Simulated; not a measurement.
# SnSe2 monolayer (1T): optical mode 4 Eu to Au single part against strain, fitted and tested on a withheld row

System: SnSe2 monolayer (1T), 1 Sn and 2 Se in the cell.

Method: DFT PBE, scalar-relativistic, plane waves, PAW; PAW set soft_1. Settings shared by all rows: cutoff 420 eV. The width is clamped, so the contraction across the strain that a free sheet shows is left out. These are harmonic frequencies at zero temperature: anharmonic shifts, linewidths and thermal expansion are left out. Spin-orbit coupling is left out, which can matter for the heavy elements here. The starting cell was built on a prototype and not taken from a measurement. Only the zone centre was solved, so an instability at another wavevector cannot show here. In a sheet the LO-TO splitting vanishes at the zone centre, so no such term is missing here.

Optical modes are counted from below at rest and tracked from member to member by their patterns, and modes that stay within 0.3 cm⁻¹ of each other stand once; the cell is clamped and the atoms are relaxed.

Results; the value marked ? is withheld:

| strain (%) | optical mode 4 Eu to Au single part (cm⁻¹) |
| --- | --- |
| -3 | 137.44 |
| -2 | 137.44 |
| -1 | 137.49 |
| 0 | 137.75 |
| 1 | 138.11 |
| 2 | 138.45 |
| 3 | ? |
| 4 | 139.60 |
| 5 | 140.29 |

What optical mode 4 Eu to Au single part should the row at strain = 3 % hold? Fit a suitable law to the other rows.

**Law.** A mode that keeps its pattern shifts smoothly with strain, linearly at first; a cubic holds the slope and its change. In symbols, ω = c0 + c1 x + c2 x² + c3 x³, x in %, with optical mode 4 Eu to Au single part in cm⁻¹.

**Fit.** Least squares on 8 rows gives c0 = 137.743, c1 = 0.26815, c2 = 0.052844 and c3 = -9.4075e-4.

| strain (%) | computed | fit | computed − fit |
| --- | --- | --- | --- |
| -3 | 137.44 | 137.440 | 0.000 |
| -2 | 137.44 | 137.426 | 0.014 |
| -1 | 137.49 | 137.529 | -0.039 |
| 0 | 137.75 | 137.743 | 0.007 |
| 1 | 138.11 | 138.063 | 0.047 |
| 2 | 138.45 | 138.483 | -0.033 |
| 4 | 139.60 | 139.601 | -0.001 |
| 5 | 140.29 | 140.287 | 0.003 |

At zero strain the mode shifts by 0.268 cm⁻¹, or 0.195 %, for each percent of strain.

**Prediction.** At strain = 3 % the law predicts 138.998 cm⁻¹. The computed value is 139.00 cm⁻¹, within one unit of its last digit of the prediction. The row lies between fitted rows, so this is an interpolation. The miss is of the size of the rounding of the printed values.

Wall times in the study that this comes from, which may hold more runs than are used here (PBE, SnSe2, 3 atoms, cutoff 420 eV), all on 4 threads of Arm Neoverse V2, shared host:

| run | k-mesh | runs | wall time |
| --- | --- | --- | --- |
| cell relaxation | 6×6×1 | 1 | 9.1 s |
| cell relaxation | 9×9×1 | 2 | 12 to 13 s each |
| DFPT phonons | 9×9×1 | 9 | 50 to 70 s each |
| relaxation of atoms | 9×9×1 | 8 | 14 to 20 s each |

[Hosts, paths, dates, database ids (printed as entryN), source tags and the programs' standing remarks are cut or masked in the printed files.]
